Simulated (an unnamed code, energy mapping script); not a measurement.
# CrTe in the zinc-blende structure: exchange couplings from total energies, part 2 of 2

How strongly do the moments of CrTe in the zinc-blende structure couple under PBE0? The plan is to run several orders and fit a Heisenberg model.

PBE0; plane waves, collinear spin, no spin–orbit coupling.

So far. Step 2 (Parallel start in cell A (4 atoms)): The run ends ferromagnetic. Step 3 (Order 2: compensated +−, cell A of 4 atoms): The run ends antiferromagnetic, 195.32 meV a magnetic atom above the parallel order of its cell (energies taken at zero occupation width, not the printed F).

## Step 4: Order 3: parallel, cell B of 4 atoms

A new cell needs its own zero of energy.

This run holds the same structure in another cell (c 7.774 → 6.347 Å, α 73.2 → 90.0°, β 73.2 → 90.0°, γ 60.0 → 90.0°).

Input file input.yaml:

```yaml
crystal:
  lattice:
    - [0.0, -3.173620314, -3.173620314]
    - [0.0, 3.173620314, -3.173620314]
    - [6.347240628, 0.0, 0.0]
  atoms:
    - { symbol: Cr, position: [0.5, 0.5, 0.5], spin: 3.0 }
    - { symbol: Cr, position: [0.0, 0.0, 0.0], spin: 3.0 }
    - { symbol: Te, position: [0.0, 0.5, 0.75] }
    - { symbol: Te, position: [0.5, 0.0, 0.25] }
magnetization:
  spin_polarized: true
kpoints:
  mp_grid: { grid: [5, 5, 4] }
hamiltonian:
  xc: pbe0
scf:
  occupations: { method: fermi_dirac, width: 0.05 }
output:
  eigenvalues: true
```

Launch:

```console
dft run input.yaml --threads 4 --pin off --max-ram 8192MiB --backend cpu --events-out ev --progress --plain --runs-dir out
```

Numbers of over 12 decimals in the logs are rounded to 6 here.

Output:

```text
[...]
Crystal: 4 atoms, lattice volume = 127.857 Å³
Basis set: ecut = 420 eV, 2477 PW (Γ)
Bands: 40, of which v1, the nominal top of the filled ones, is band 30 counted from 1 (29 counted from 0)
Symmetry: 16 space group operations
[...]
k-points: 18 of 100 (time reversal used)
[...]
Starting moments: Σ|m| = 6 μB on 2 of 4 sites
[...]
--- Band table (eV; the first three rows and the last of 36) ---
  k-point 0 ↑: bands = [... 26 lower, 3.8897, 3.9435, 4.0723, 4.2962, 4.3178, 5.3835, 5.3835, 8.9698, ... 6 higher]
  k-point 1 ↑: bands = [... 26 lower, 3.8612, 3.9039, 3.9629, 4.0535, 5.2252, 5.8564, 5.8564, 7.9247, ... 6 higher]
  k-point 2 ↑: bands = [... 26 lower, 3.8195, 3.8195, 4.0091, 4.0091, 6.7579, 6.7579, 7.2442, 7.2442, ... 6 higher]
  k-point 17 ↓: bands = [... 26 lower, 9.8713, 9.8713, 10.8454, 10.8454, 11.3371, 11.3371, 11.9749, 11.9749, ... 6 higher]
[key lines of the parts left out:]
Magnetization: 8.0000 μB (34.0000 up, 26.0000 down)
Free energy (F): -20721.761062 eV
Fermi energy:    6.553098 eV
```

It took 2.4 min on 4 threads of Arm Neoverse V1, shared host; peak memory 3 GiB.

The run ends ferromagnetic. For each magnetic atom its energy differs from the parallel run of the first cell by -6.43 meV, an error that one common reference would have brought in.

## Step 5: Run 4 (compensated +−; cell B, 4 atoms)

This order reverses 8 of the 12 neighbours at 4.49 Å and 0 of the 6 neighbours at 6.35 Å, counted for an average magnetic atom.

input.yaml, as its differences from that of step 4:

```diff
@@ -7,3 +7,3 @@
     - { symbol: Cr, position: [0.5, 0.5, 0.5], spin: 3.0 }
-    - { symbol: Cr, position: [0.0, 0.0, 0.0], spin: 3.0 }
+    - { symbol: Cr, position: [0.0, 0.0, 0.0], spin: -3.0 }
     - { symbol: Te, position: [0.0, 0.5, 0.75] }
```

Output:

```text
[...]
Crystal: 4 atoms, lattice volume = 127.857 Å³
Basis set: ecut = 420 eV, 2477 PW (Γ)
Bands: 40, of which v1, the nominal top of the filled ones, is band 30 counted from 1 (29 counted from 0)
Symmetry: 8 space group operations
[...]
k-points: 18 of 100 (time reversal used)
[...]
Starting moments: Σ|m| = 6 μB on 2 of 4 sites
[...]
--- Band table (eV; the first three rows and the last of 36) ---
  k-point 0 ↑: bands = [... 26 lower, 3.8816, 3.8816, 5.9496, 7.7795, 7.7795, 9.6473, 10.1724, 10.3042, ... 6 higher]
  k-point 1 ↑: bands = [... 26 lower, 3.9497, 3.9497, 5.6786, 7.7312, 7.7312, 10.0267, 10.3756, 10.9070, ... 6 higher]
  k-point 2 ↑: bands = [... 26 lower, 4.0131, 4.0131, 5.4708, 7.6882, 7.6882, 10.5150, 11.0424, 11.0508, ... 6 higher]
  k-point 17 ↓: bands = [... 26 lower, 3.9543, 4.6001, 4.6595, 5.1080, 5.4689, 10.3700, 10.4456, 11.1103, ... 6 higher]
[key lines of the parts left out:]
Magnetization: 0.0000 μB (30.0000 up, 30.0000 down)
Free energy (F): -20721.175567 eV
Fermi energy:    6.480448 eV
```

The job ended after 3.7 min (4 threads; peak memory 3.1 GiB).

The run ends antiferromagnetic, 292.76 meV a magnetic atom above the parallel order of its cell (energies taken at zero occupation width, not the printed F).

## Step 6: From energies to couplings

Each energy difference is a sum of couplings weighted by the pairs that the order reverses. A few near shells are fitted to the differences by least squares. Energies are those extrapolated to zero occupation width, not the free energies F.

The orders side by side; each is measured from the parallel order in the same cell and on the same mesh:

```csv
order,atoms,energy (meV a magnetic atom),moments (μB),moments kept as typed,"opposed neighbours at 4.49, 6.35 Å"
parallel in cell A,4,0.00,3.88,yes,"0, 0"
compensated +− in cell A,4,195.32,3.79 to 3.80,yes,"6, 6"
parallel in cell B,4,0.00,3.88,yes,"0, 0"
compensated +− in cell B,4,292.76,3.78,yes,"8, 0"
```

Fitted to E = −Σ J e·e over ordered pairs of unit vectors (J > 0 favours parallel moments):

```csv
pair,distance (Å),neighbours,J (meV)
Cr–Cr,4.49,12,18.3
Cr–Cr,6.35,6,-2.02
```

These orders cannot tell some unfitted shells from fitted ones: the value at 4.49 Å holds J(4.49) + 2 J(7.77); other unfitted shells add to the values wholly or in part. No temperature is drawn.

## Step 7: Beside the first set of runs

The first set of orders, under PBE+U (3.5 eV), took 6 min of CPU time summed over its finished orders (seed run apart), these 2 h.

```csv
quantity,this set,first set
"J at 4.49 Å, meV",18.3,18.9
"J at 6.35 Å, meV",-2.02,-0.352
```

The coupling that led in the first set goes from 18.9 to 18.3 meV.

## Step 8: Outcome

```yaml
lowest_order_tried: parallel
largest_fitted_value_a_combination_of_shells_cr_cr_at_4p49_a: 18.3 meV
```

**Reading.** Of the orders tried, CrTe in the zinc-blende structure prefers parallel moments under PBE0. Orders that were not tried, spirals among them, may lie lower. The coupling at 4.49 Å is 0.97 times that of the first set, at 20 times the CPU time. The largest fitted value is 18 meV, at 4.49 Å. It is a combination of shells that these orders cannot split, so neither its size nor its sign can be laid on that pair alone. The orders also reverse pairs at 7.77 Å, which are not fitted, so the fitted values hold their part too. No fitted order reverses the pairs at 8.98 Å, so their coupling is unknown and is set to zero in the model. 2 energy differences fix 2 couplings with none to spare, so the fit tests nothing. In the fitted orders moments change by up to 2.6 % against the parallel run of the same cell, so their size stays put. Every order is gapless on its mesh at this level. In a metal exchange reaches farther, and a short model of fixed moments is less apt. With a near shell that the orders cannot separate, no temperature is given. The cell was built from a prototype and relaxed; a distortion that needs a larger cell, or another structure that the compound may prefer, is not captured.

[Logs and program files are shortened in this print: banners, set-up blocks, solver, clock and traceback lines can be left out without a mark of their own.]

[Logs are printed without paths, hosts, clocks, repeated set-up lines and the standing remarks that a program may print on its own settings, such as how far it seeks lower states.]

[Hosts, paths, dates, database ids (printed as entryN), source tags and the programs' standing remarks are cut or masked in the printed files.]

[Where a cell is said to come from a database of computed structures, the database is the Materials Project.]
